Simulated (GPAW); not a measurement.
# Polarising Bi2Te2S quintuple layer monolayer with a field along the normal

The dipole of the cell at several fields, atoms fixed. What does the strongest field give, and what length does the slope stand for?

**Method.** GPAW 26.7.0, plane waves (400 eV), PAW setups, PBE, 9×9 mesh, a dipole layer in the vacuum; geometry relaxed without an applied field with GPAW. The cell's area is 15.90 Å², and e/ε0 = 180.95 V Å.

Results, with one row withheld:

```
field (V/Å)  dipole (e Å)
       −0.2       −0.1653
       −0.1       −0.0826
      −0.05       −0.0413
       0.05        0.0413
        0.1        0.0826
        0.2        0.1653
        0.3             ?
```

To predict: What is the dipole at 0.3 V/Å?

Worked answer. A line through the 6 points has the slope α = 0.826 e Å per V/Å and the intercept p₀ = 0.0000 e Å (r.m.s. residual 2.8e−05). At 0.3 V/Å it gives p = 0.0000 + 0.826 × 0.3 = 0.2479 e Å; the run gives 0.2480 e Å, so the response stays linear to 0.0 % of the induced part. Dividing by ε0 and the area: α/(ε0 A) = 0.826 × 180.95 / 15.90 = 9.41 Å, against 7.08 Å between the outer nuclei. For a gapped layer this length is t(1 − 1/ε), so it fixes ε only once a thickness t is chosen.

**Limits.** This is the electronic response alone; ions that move would add to it in polar layers. No run was spin-polarised, so magnetic states weren't tested. Spin-orbit coupling is left out, which matters for the heavier atoms here.

Wall times in the study that this comes from, which may hold more runs than are used here (GPAW, PBE, Bi2Te2S, 5 atoms, k-mesh 9×9), all on 1 thread of Intel Xeon Platinum 8488C (Sapphire Rapids), shared host:

| run | cutoff | runs | wall time |
| --- | --- | --- | --- |
| relaxation | 600 eV | 1 | 15 min |
| whole script | 400 eV | 8 | 33 s to 2 min each |

[Logs are printed without paths, hosts, clocks, repeated set-up lines and the standing remarks that a program may print on its own settings, such as how far it seeks lower states.]
